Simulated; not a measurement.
**F on Ru(0001): change of the work function**

Wanted: Δφ(θ) for F/Ru(0001), starting from the hcp site.

Program: an electronic-structure code. Level of theory: plane-wave DFT, PBE, built-in PAW, in the first sound run; inputs show where later runs differ. Results are calculated unless marked as measured.

## Step 1: Starting point

The cell holds 4 atoms: 4 Ru. Its edges and angles: a = 2.700 Å, b = 2.700 Å, c = 24.415 Å, α = 90.0°, β = 90.0°, γ = 60.0°. Vacuum lies along c.

## Step 2: The clean slab

The bare slab comes first, as the zero from which every change is counted. The two lowest layers are held at bulk places and the upper ones relax. The dipole correction removes the false field that a one-sided slab makes across the periodic vacuum, so each face gets a flat vacuum level of its own.

File input.yaml:

```yaml
crystal:
  lattice:
    - [2.7, 0.0, 0.0]
    - [1.35, 2.3382685902, 0.0]
    - [0.0, 0.0, 24.4152]
  atoms:
    - { symbol: Ru, position: [0.6666666667, 0.6666666667, 0.3686228251] }
    - { symbol: Ru, position: [0.0, 0.0, 0.4562076084] }
    - { symbol: Ru, position: [0.6666666667, 0.6666666667, 0.5437923916] }
    - { symbol: Ru, position: [0.0, 0.0, 0.6313771749] }
kpoints:
  mp_grid: { grid: [13, 13, 1] }
hamiltonian:
  xc: pbe
scf:
  occupations: { method: fermi_dirac, width: 0.1 }
  convergence: { dr2_threshold: 1.0e-08 }
efield:
  axis: 3
  dipole_correction: true
  ramp_position: 0.97
  ramp_width: 0.06
relax:
  f_tol: 0.02
  max_steps: 60
  constraints: [{ sites: [0, 1] }]
output:
  write_potential: true
  write_density: true
  volumetric_format: npy
```

The run is started by

```bash
dft run input.yaml --threads 4 --pin off --max-ram 12288MiB --backend cpu --events-out ev --progress --plain --runs-dir out
```

Numbers of over 12 decimals in the logs are rounded to 6 here.

Output:

```text
Engine: dft, aarch64-unknown-linux-gnu
Pseudopotentials: kind: paw
Pseudopotential: Ru, paw, valence charge 16, recommended cutoff 420 eV (normal), Ru.paw
Functional definition: PBE
  parameter kappa = 0.804
  parameter beta = 0.066725
  exchange = pbe_x(kappa = kappa, mu = beta*pi^2/3)
  correlation = pbe_c(beta = beta)
Crystal: 4 atoms, lattice volume = 154.141 Å³
Basis set: ecut = 420 eV, 3063 PW (Γ), exchange–correlation on 40×40×360 points (8 copies of the dense FFT grid, shifted against one another)
Bands: 39, of which v1, the nominal top of the filled ones, is band 32 counted from 1 (31 counted from 0)
Symmetry: 6 space group operations
k-points: 21 of 169 (time reversal used)
Non-local potential: Ru, projectors of the file, l = 0: 3, l = 1: 2, l = 2: 2, l = 3: 1
PAW form: soft (Blöchl's): semilocal exchange-correlation on the pseudo side does not see the compensation charge
PAW one-centre angular grid: Ru, 590 points (default); XC on 64 Gauss nodes
Initial density: superposition of atomic densities (neutral atoms: chi_scale 0, normalization atom), corrected by the library's trained network
Initial wavefunctions: pseudopotential atomic-orbital guess
Functional: x = pbe(κ = 0.804, μ = 0.219515), c = pbe(β = 0.066725)
SCF iter   1: F=—  HF=-23512.720402 eV  |F-HF|=—  |Δ(HF+E_count)|=         —  Δρ=7.21e-3  dr2=2.92e-1  ethr=1.77e-3  p=0.000 e·Å  D=2.55e-14 V/Å  ΔV_dip=-0.00 eV  dr2_dipole=1.56e-7  V_vac-E_F(+/−)=4.74/4.74 eV  ⟨swp⟩=7.6  Hψ=3643  notcnv=0
efield: sawtooth ramp at fractional position 0.9700 (set: `efield.ramp_position`, or a place that a band, a saddle search or an elastic batch's reference lends), width 0.0600; the density the first Hamiltonian is built on has a dipole p = 0.000 e·Å; the dipole correction subtracts the counter field D = 2.55e-14 V/Å, which shifts the + side's vacuum level by -0.00 eV against the − side's; the planar-averaged density in the ramp window peaks in size at 5.1e-6 e/Å³
preconditioner: auto → LDOS  [metal: Δε(μ)=0.017 eV  Ē_g=4.714 eV  σ=0.100 eV  W_gap=0.04  n_scr=18 (ndim 8)  ℏωp=16.9 eV  f_vac=0.584  D(μ)=4.86/eV (n_scr^D=18)  β→1.0]
SCF iter   2: F=—  HF=-23512.718035 eV  |F-HF|=—  |Δ(HF+E_count)|=   2.37e-3  Δρ=2.12e-3  dr2=1.05e-2  ethr=4.56e-4  p=0.000 e·Å  D=5.18e-6 V/Å  ΔV_dip=-0.00 eV  dr2_dipole=1.85e-9  V_vac-E_F(+/−)=4.99/4.99 eV  ⟨swp⟩=1.2  Hψ=993  notcnv=0
SCF iter   3: F=—  HF=-23512.716639 eV  |F-HF|=—  |Δ(HF+E_count)|=   1.40e-3  Δρ=6.12e-4  dr2=8.22e-4  ethr=1.63e-5  p=0.000 e·Å  D=1.15e-5 V/Å  ΔV_dip=-0.00 eV  dr2_dipole=2.12e-7  V_vac-E_F(+/−)=5.04/5.04 eV  ⟨swp⟩=2.3  Hψ=1371  notcnv=0
SCF iter   4: F=—  HF=-23512.716589 eV  |F-HF|=—  |Δ(HF+E_count)|=   5.01e-5  Δρ=1.81e-4  dr2=1.93e-4  ethr=1.28e-6  p=-0.000 e·Å  D=-3.23e-6 V/Å  ΔV_dip=0.00 eV  dr2_dipole=9.99e-8  V_vac-E_F(+/−)=5.06/5.06 eV  ⟨swp⟩=2.1  Hψ=1241  notcnv=0
SCF iter   5: F=—  HF=-23512.716567 eV  |F-HF|=—  |Δ(HF+E_count)|=   2.21e-5  Δρ=7.56e-5  dr2=1.96e-5  ethr=3.02e-7  p=0.000 e·Å  D=1.90e-6 V/Å  ΔV_dip=-0.00 eV  dr2_dipole=1.51e-9  V_vac-E_F(+/−)=5.07/5.07 eV  ⟨swp⟩=3.3  Hψ=1516  notcnv=0
SCF iter   6: F=—  HF=-23512.716562 eV  |F-HF|=—  |Δ(HF+E_count)|=   4.26e-6  Δρ=2.78e-5  dr2=1.72e-6  ethr=3.06e-8  p=-0.000 e·Å  D=-7.44e-7 V/Å  ΔV_dip=0.00 eV  dr2_dipole=8.01e-10  V_vac-E_F(+/−)=5.08/5.08 eV  ⟨swp⟩=2.2  Hψ=1233  notcnv=0
SCF iter   7: F=—  HF=-23512.716565 eV  |F-HF|=—  |Δ(HF+E_count)|=   2.24e-6  Δρ=9.74e-6  dr2=1.48e-7  ethr=2.69e-9  p=-0.000 e·Å  D=-5.67e-7 V/Å  ΔV_dip=0.00 eV  dr2_dipole=1.66e-15  V_vac-E_F(+/−)=5.08/5.08 eV  ⟨swp⟩=2.7  Hψ=1590  notcnv=0
SCF iter   8: F=—  HF=-23512.716565 eV  |F-HF|=—  |Δ(HF+E_count)|=   3.56e-7  Δρ=2.95e-6  dr2=1.13e-8  ethr=2.32e-10  p=-0.000 e·Å  D=-3.21e-8 V/Å  ΔV_dip=0.00 eV  dr2_dipole=4.96e-13  V_vac-E_F(+/−)=5.08/5.08 eV  ⟨swp⟩=2.7  Hψ=1360  notcnv=0
SCF iter   9: F=-23512.716565 eV  HF=-23512.716565 eV  |F-HF|=3.73e-9  |Δ(HF+E_count)|=   3.47e-8  Δρ=6.54e-7  dr2=8.31e-10  ethr=1.56e-11  p=-0.000 e·Å  D=-1.34e-7 V/Å  ΔV_dip=0.00 eV  dr2_dipole=8.80e-12  V_vac-E_F(+/−)=5.08/5.08 eV  ⟨swp⟩=10.1  Hψ=5953  notcnv=0
SCF 1 converged in 9 iterations: F = -23512.716565 eV  dr2 = 8.31e-10
  greatest PAW one-centre occupation: 0.998 electrons in one spin orbital (limit 2), on the Ru atom at site 3 (counted from 0), in its partial waves of l = 0
relax step   1: F+E_penalty+E_count = -23512.71656510 eV  Δ(F+E_penalty+E_count) = +0.000e0 eV  max|allowed force component| = 5.687e-1 eV/Å  Δτ_max = 0.0000 Å  (9 SCF iters, accepted)
Initial density: handed on by an earlier stage of this run
Initial wavefunctions: those handed on with the density
iter 1 solved again at ethr=3.28e-4 eV; its pass at ethr=3.10e-3 eV (dr2=2.10e-1 eV) is discarded
SCF iter   1: F=—  HF=-23512.734557 eV  |F-HF|=—  |Δ(HF+E_count)|=         —  Δρ=4.55e-3  dr2=1.86e-1  ethr=3.28e-4  p=-0.000 e·Å  D=-1.94e-8 V/Å  ΔV_dip=0.00 eV  dr2_dipole=5.81e-2  V_vac-E_F(+/−)=5.07/5.07 eV  ⟨swp⟩=1.4  Hψ=2543  notcnv=0
efield: sawtooth ramp at fractional position 0.9700 (set: `efield.ramp_position`, or a place that a band, a saddle search or an elastic batch's reference lends), width 0.0600; the density the first Hamiltonian is built on has a dipole p = -0.000 e·Å; the dipole correction subtracts the counter field D = -1.94e-8 V/Å, which shifts the + side's vacuum level by +0.00 eV against the − side's; the planar-averaged density in the ramp window peaks in size at 1.2e-6 e/Å³
preconditioner: auto → LDOS  [metal: Δε(μ)=0.006 eV  Ē_g=4.782 eV  σ=0.100 eV  W_gap=0.01  n_scr=18 (ndim 8)  ℏωp=16.9 eV  f_vac=0.589  D(μ)=4.90/eV (n_scr^D=18)  β→1.0]
SCF iter   2: F=—  HF=-23512.731295 eV  |F-HF|=—  |Δ(HF+E_count)|=   3.26e-3  Δρ=1.54e-3  dr2=8.45e-3  ethr=2.91e-4  p=0.001 e·Å  D=1.44e-3 V/Å  ΔV_dip=-0.04 eV  dr2_dipole=7.65e-4  V_vac-E_F(+/−)=5.02/5.06 eV  ⟨swp⟩=1.8  Hψ=925  notcnv=0
SCF iter   3: F=—  HF=-23512.731481 eV  |F-HF|=—  |Δ(HF+E_count)|=   1.87e-4  Δρ=1.65e-3  dr2=1.01e-2  ethr=1.32e-5  p=0.002 e·Å  D=1.86e-3 V/Å  ΔV_dip=-0.05 eV  dr2_dipole=1.82e-4  V_vac-E_F(+/−)=5.02/5.07 eV  ⟨swp⟩=3.0  Hψ=1759  notcnv=0
SCF iter   4: F=—  HF=-23512.729032 eV  |F-HF|=—  |Δ(HF+E_count)|=   2.45e-3  Δρ=2.70e-4  dr2=2.25e-4  ethr=1.32e-5  p=0.002 e·Å  D=1.79e-3 V/Å  ΔV_dip=-0.04 eV  dr2_dipole=1.54e-5  V_vac-E_F(+/−)=5.02/5.06 eV  ⟨swp⟩=2.4  Hψ=1265  notcnv=0
SCF iter   5: F=—  HF=-23512.728993 eV  |F-HF|=—  |Δ(HF+E_count)|=   3.96e-5  Δρ=6.50e-5  dr2=1.54e-5  ethr=3.52e-7  p=0.001 e·Å  D=1.73e-3 V/Å  ΔV_dip=-0.04 eV  dr2_dipole=4.01e-7  V_vac-E_F(+/−)=5.02/5.06 eV  ⟨swp⟩=3.1  Hψ=1621  notcnv=0
SCF iter   6: F=—  HF=-23512.728999 eV  |F-HF|=—  |Δ(HF+E_count)|=   6.53e-6  Δρ=2.77e-5  dr2=1.48e-6  ethr=2.41e-8  p=0.002 e·Å  D=1.76e-3 V/Å  ΔV_dip=-0.04 eV  dr2_dipole=2.32e-8  V_vac-E_F(+/−)=5.02/5.06 eV  ⟨swp⟩=2.4  Hψ=1313  notcnv=0
SCF iter   7: F=—  HF=-23512.729002 eV  |F-HF|=—  |Δ(HF+E_count)|=   3.19e-6  Δρ=7.78e-6  dr2=1.87e-7  ethr=2.32e-9  p=0.002 e·Å  D=1.79e-3 V/Å  ΔV_dip=-0.04 eV  dr2_dipole=5.92e-9  V_vac-E_F(+/−)=5.01/5.06 eV  ⟨swp⟩=3.0  Hψ=1554  notcnv=0
SCF iter   8: F=—  HF=-23512.729003 eV  |F-HF|=—  |Δ(HF+E_count)|=   1.33e-7  Δρ=2.85e-6  dr2=2.69e-8  ethr=2.92e-10  p=0.002 e·Å  D=1.79e-3 V/Å  ΔV_dip=-0.04 eV  dr2_dipole=6.14e-11  V_vac-E_F(+/−)=5.01/5.06 eV  ⟨swp⟩=2.4  Hψ=1322  notcnv=0
SCF iter   9: F=-23512.729003 eV  HF=-23512.729003 eV  |F-HF|=7.81e-9  |Δ(HF+E_count)|=   7.48e-8  Δρ=1.12e-6  dr2=3.65e-9  ethr=1.56e-11  p=0.002 e·Å  D=1.80e-3 V/Å  ΔV_dip=-0.04 eV  dr2_dipole=3.52e-10  V_vac-E_F(+/−)=5.01/5.06 eV  ⟨swp⟩=10.7  Hψ=6259  notcnv=0
SCF 2 converged in 9 iterations: F = -23512.729003 eV  dr2 = 3.65e-9
relax step   2: F+E_penalty+E_count = -23512.72900267 eV  Δ(F+E_penalty+E_count) = -1.244e-2 eV  max|allowed force component| = 2.629e-1 eV/Å  Δτ_max = 0.0691 Å  (9 SCF iters, accepted)
SCF iter   1: F=—  HF=-23512.733546 eV  |F-HF|=—  |Δ(HF+E_count)|=         —  Δρ=2.32e-3  dr2=4.65e-2  ethr=6.05e-4  p=0.002 e·Å  D=1.80e-3 V/Å  ΔV_dip=-0.04 eV  dr2_dipole=1.26e-2  V_vac-E_F(+/−)=5.02/5.06 eV  ⟨swp⟩=2.4  Hψ=1350  notcnv=0
efield: sawtooth ramp at fractional position 0.9700 (set: `efield.ramp_position`, or a place that a band, a saddle search or an elastic batch's reference lends), width 0.0600; the density the first Hamiltonian is built on has a dipole p = 0.002 e·Å; the dipole correction subtracts the counter field D = 1.80e-3 V/Å, which shifts the + side's vacuum level by -0.04 eV against the − side's; the planar-averaged density in the ramp window peaks in size at 1.5e-6 e/Å³
preconditioner: auto → LDOS  [metal: Δε(μ)=0.016 eV  Ē_g=4.749 eV  σ=0.100 eV  W_gap=0.04  n_scr=18 (ndim 8)  ℏωp=16.9 eV  f_vac=0.586  D(μ)=4.94/eV (n_scr^D=18)  β→1.0]
SCF iter   2: F=—  HF=-23512.732786 eV  |F-HF|=—  |Δ(HF+E_count)|=   7.59e-4  Δρ=7.23e-4  dr2=2.24e-3  ethr=7.27e-5  p=0.001 e·Å  D=1.69e-3 V/Å  ΔV_dip=-0.04 eV  dr2_dipole=5.51e-4  V_vac-E_F(+/−)=5.02/5.06 eV  ⟨swp⟩=1.2  Hψ=991  notcnv=0
SCF iter   3: F=—  HF=-23512.732652 eV  |F-HF|=—  |Δ(HF+E_count)|=   1.34e-4  Δρ=6.97e-4  dr2=1.49e-3  ethr=3.49e-6  p=0.001 e·Å  D=1.11e-3 V/Å  ΔV_dip=-0.03 eV  dr2_dipole=1.08e-4  V_vac-E_F(+/−)=5.03/5.06 eV  ⟨swp⟩=3.0  Hψ=1765  notcnv=0
SCF iter   4: F=—  HF=-23512.732353 eV  |F-HF|=—  |Δ(HF+E_count)|=   2.99e-4  Δρ=2.53e-4  dr2=1.97e-4  ethr=2.33e-6  p=0.001 e·Å  D=1.15e-3 V/Å  ΔV_dip=-0.03 eV  dr2_dipole=3.60e-5  V_vac-E_F(+/−)=5.03/5.06 eV  ⟨swp⟩=2.0  Hψ=1128  notcnv=0
SCF iter   5: F=—  HF=-23512.732327 eV  |F-HF|=—  |Δ(HF+E_count)|=   2.62e-5  Δρ=4.90e-5  dr2=9.79e-6  ethr=3.08e-7  p=0.001 e·Å  D=1.25e-3 V/Å  ΔV_dip=-0.03 eV  dr2_dipole=9.24e-7  V_vac-E_F(+/−)=5.03/5.06 eV  ⟨swp⟩=2.2  Hψ=1308  notcnv=0
SCF iter   6: F=—  HF=-23512.732330 eV  |F-HF|=—  |Δ(HF+E_count)|=   2.64e-6  Δρ=1.38e-5  dr2=4.37e-7  ethr=1.53e-8  p=0.001 e·Å  D=1.26e-3 V/Å  ΔV_dip=-0.03 eV  dr2_dipole=7.96e-9  V_vac-E_F(+/−)=5.03/5.06 eV  ⟨swp⟩=2.5  Hψ=1587  notcnv=0
SCF iter   7: F=—  HF=-23512.732330 eV  |F-HF|=—  |Δ(HF+E_count)|=   1.59e-7  Δρ=4.30e-6  dr2=5.39e-8  ethr=6.83e-10  p=0.001 e·Å  D=1.26e-3 V/Å  ΔV_dip=-0.03 eV  dr2_dipole=8.03e-9  V_vac-E_F(+/−)=5.03/5.06 eV  ⟨swp⟩=2.8  Hψ=1598  notcnv=0
SCF iter   8: F=-23512.732330 eV  HF=-23512.732330 eV  |F-HF|=9.01e-9  |Δ(HF+E_count)|=   4.33e-8  Δρ=1.41e-6  dr2=7.26e-9  ethr=1.56e-11  p=0.001 e·Å  D=1.26e-3 V/Å  ΔV_dip=-0.03 eV  dr2_dipole=1.67e-10  V_vac-E_F(+/−)=5.03/5.06 eV  ⟨swp⟩=11.0  Hψ=6401  notcnv=0
SCF 3 converged in 8 iterations: F = -23512.732330 eV  dr2 = 7.26e-9
relax step   3: F+E_penalty+E_count = -23512.73233009 eV  Δ(F+E_penalty+E_count) = -3.327e-3 eV  max|allowed force component| = 1.603e-2 eV/Å  Δτ_max = 0.0311 Å  (8 SCF iters, accepted)
NSCF: frozen V_eff on 21 k-points
the band table was solved once a step of the walk had ended and its energy, with any forces and stress, was formed, with the checks that follow a solve (3586 applications of the Hamiltonian). They found nothing against the state; the energy, forces and stress were not computed again (output.eigenvalues in the input reference)
WARN: The input density's exchange-correlation potential varies sharply where the density is thin. Do not read a vacuum level from v_tot or v_xc, or from such a field of the output density. On a cell that repeats whose density bears no net charge and no dipole along the vacuum's axis use v_es (v_loc + v_h of the components); under efield.dipole_correction with no amplitude use v_es + v_field, which holds any external [...]
SCF converged after 8 iterations
Free energy (F): -23512.732330 eV
Harris-Foulkes:  -23512.732330 eV  (|F-HF|=9.01e-9)
Internal energy: -23512.571401 eV  (E = F + TS)
E sigma→0 (E₀):  -23512.651866 eV
Entropy (-TS):   -0.160929 eV (-40.232 meV/atom)
Fermi energy:    5.082698 eV
Dipole field:    D = 0.001282 V/Å  (p = 0.001092 e·Å, saw-weighted, corrected)
Work function:   Φ+ = 5.0297 eV   Φ− = 5.0610 eV
Levels:          The Fermi level and band energies are counted from a zero that moves with the ramp; work functions are not
--- Per-component energies (eV) ---
  E_band       = -1381.779935
  E_kinetic    = 2053.729411
  E_local      = -108503.049073  (includes V_loc(G=0)·N_el)
  E_nonlocal   = 1374.272101
  E_hartree    = 52766.973264
  E_xc         = -759.275095
  E_vxc        = -952.836403  (∫ρ·V_xc dr)
  E_paw        = -13843.631280  (= ΣΔE_a)
  E_vpaw       = -887.854999  (= ΣTr[D̂ρ^β])
  E_aug_tail   = -0.000771  (compensation charges beyond the density's cutoff)
  E_efield     = 0.000001  (sawtooth field / dipole correction)
  E_vefield    = 0.000354  (∫n·V_field dr)
  E_ewald      = 43398.410042
  E_smearing   = -0.160929  (= −TS)
  E_closure    = -0.000000  (closes the sum)
  Σ components = -23512.732330   (vs F -23512.732330, Δ=0.00e0)
--- Forces (eV/Å), atoms counted from 1 ---
  atom   1  Ru     0.00000000     0.00000000     0.52167269
  atom   2  Ru    -0.00000000     0.00000000    -0.50687221
  atom   3  Ru    -0.00000000    -0.00000000    -0.01602512
  atom   4  Ru    -0.00000000    -0.00000000     0.00121752
  max |Σ_I F_I| component: 7.11e-6 eV/Å
--- Band table (eV; the first three rows and the last of 21) ---
  k-point 0: bands = [... 28 lower, 3.1048, 3.1048, 3.3074, 4.2667, 4.2667, 5.1722, 5.2424, 5.2424, ... 3 higher]
  k-point 1: bands = [... 28 lower, 3.1072, 3.2475, 3.3708, 4.1224, 4.2142, 4.7442, 5.0216, 5.1917, ... 3 higher]
  k-point 2: bands = [... 28 lower, 3.2440, 3.4232, 3.6628, 3.6911, 4.1403, 4.2651, 4.7995, 5.1010, ... 3 higher]
  k-point 20: bands = [... 28 lower, 3.1763, 3.8359, 4.4677, 5.6416, 5.6738, 5.8513, 6.2428, 6.4258, ... 3 higher]
--- Relaxed structure (3 steps of the walk, 3 accepted, 0 SCFs on fresh bases) ---
  F+E_penalty+E_count = -23512.73233009 eV   max|allowed force component| = 1.603e-2 eV/Å
  atoms:
    - { symbol: Ru, position: [0.666667, 0.666667, 0.3686228251] }
    - { symbol: Ru, position: [0.0, 0.0, 0.456208] }
    - { symbol: Ru, position: [0.666667, 0.666667, 0.544645] }
    - { symbol: Ru, position: [-1.5625777515355383e-18, 0, 0.629821] }
```

The job ended after 10 s (4 threads of Arm Neoverse V1, shared host; peak memory 0.46 GiB; 40 s of CPU time).

The steps of the relaxation:

| step | energy less that of the first step (eV) | largest force component (eV/Å) |
| --- | --- | --- |
| 1 | 0.0000 | 0.5687 |
| 2 | -0.0124 | 0.2629 |
| 3 | -0.0158 | 0.0160 |

The run keeps the 6 symmetry operations that it works with, so distortions that break them were not tested.

The atoms that moved most (Å):

| atom | dx | dy | dz | length |
| --- | --- | --- | --- | --- |
| Ru4 | 0.000 | 0.000 | -0.038 | 0.038 |
| Ru3 | 0.000 | 0.000 | 0.021 | 0.021 |

The relaxed structure:

```cif
data_structure
_symmetry_space_group_name_H-M 'P 1'
_symmetry_Int_Tables_number 1
_cell_length_a 2.7000
_cell_length_b 2.7000
_cell_length_c 24.4152
_cell_angle_alpha 90.000
_cell_angle_beta 90.000
_cell_angle_gamma 60.000
_cell_volume 154.14
loop_
_atom_site_label
_atom_site_type_symbol
_atom_site_fract_x
_atom_site_fract_y
_atom_site_fract_z
_atom_site_occupancy
Ru1 Ru 0.66667 0.66667 0.36862 1
Ru2 Ru 0.00000 0.00000 0.45621 1
Ru3 Ru 0.66667 0.66667 0.54465 1
Ru4 Ru 0.00000 0.00000 0.62982 1
```

This step gave:

| Quantity | Value |
| --- | --- |
| energy at zero smearing | -23512.6519 eV |
| work function, upper face | 5.030 eV |
| work function, lower face | 5.061 eV |
| dipole along the normal | 0.001092 e·Å |
| step between the vacuum levels | -0.03131 eV |

Running mean over 2.138 Å of the planar mean; the ramp of the sawtooth is left out. Table of electron's electrostatic potential energy less the Fermi level by z:

| z (Å) | electron's electrostatic potential energy less the Fermi level (eV) |
| --- | --- |
| 3 | 5.06 |
| 4 | 5.06 |
| 5 | 5.05 |
| 6 | 4.97 |
| 7 | 3.92 |
| 8 | -6.29 |
| 9 | -14.3 |
| 10 | -14.7 |
| 11 | -14.8 |
| 12 | -14.6 |
| 13 | -14.9 |
| 14 | -15.5 |
| 15 | -14.9 |
| 16 | -11.4 |
| 17 | 1.86 |
| 18 | 4.79 |
| 19 | 5.01 |
| 20 | 5.03 |
| 21 | 5.03 |

The relaxation took 3 steps and lowered the energy by 0.016 eV; the largest force on the free atoms ends at 0.016 eV/Å.

The work function of the upper face is 5.03 eV.

[end of part 1 of 5]

[Logs are printed without paths, hosts, clocks, repeated set-up lines and the standing remarks that a program may print on its own settings, such as how far it seeks lower states.]

[Hosts, paths, dates, database ids (printed as entryN), source tags and the programs' standing remarks are cut or masked in the printed files.]

[Maps of the electrostatic potential energy from the program leave out the sawtooth potential of an applied field or a dipole correction, so their vacuum need not be flat; planar profiles and work functions include it.]
